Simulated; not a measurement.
Entries from a set of simulations; values are calculated unless marked as measured.

### Gap series from Ag(111) / 4.75 Å vacuum / Ag(111)

The cell holds 22 atoms: 22 Ag. Cell: a = 2.889 Å, b = 2.889 Å, c = 65.933 Å, α = 90.0°, β = 90.0°, γ = 120.0°. It derives from Ag. Regions: left lead, 11 atoms (11 Ag); right lead, 11 atoms (11 Ag). Vacuum lies along c.

```
method                                        : plane-wave DFT, PBE, PAW files; density and current solved under bias between two reservoirs (Landauer), atoms on ideal sites; PAW set soft_1
program                                       : unnamed code
settings of one run                           : cutoff 420 eV, 8×8×1 k-mesh, Fermi-Dirac occupations, smearing width 0.1 eV, left face Ag(111), right face Ag(111), gap 4.75 A, plane to plane, PAW set soft 1
cost                                          : 3 runs, 11 min in all on 4 threads of Arm Neoverse V2, shared host (the runs of this entry)
notes                                         : The program’s warnings: xc potential rough in thin density.
I/V at 0.6 V, gap 3.25 Å                      : 0.5583 G0 per cell
I/V at 0.6 V, gap 4.75 Å                      : 0.09073 G0 per cell
I/V at 0.6 V, gap 6.5 Å                       : 0.003469 G0 per cell
decay constant β over all gaps                : 1.57 Å⁻¹
decay constant β between the two widest gaps  : 1.87 Å⁻¹
apparent barrier ħ²β²/8m from the widest gaps : 3.31 eV
```

Between the two widest gaps the current (at 0.6 V) falls by a factor of 6.5 per ångström (β = 1.9 Å⁻¹), an apparent barrier of 3.3 eV. The gaps are counted from plane to plane of nuclei.

[Logs are printed without paths, hosts, clocks, repeated set-up lines and the standing remarks that a program may print on its own settings, such as how far it seeks lower states.]

[Hosts, paths, dates, database ids (printed as entryN), source tags and the programs' standing remarks are cut or masked in the printed files.]
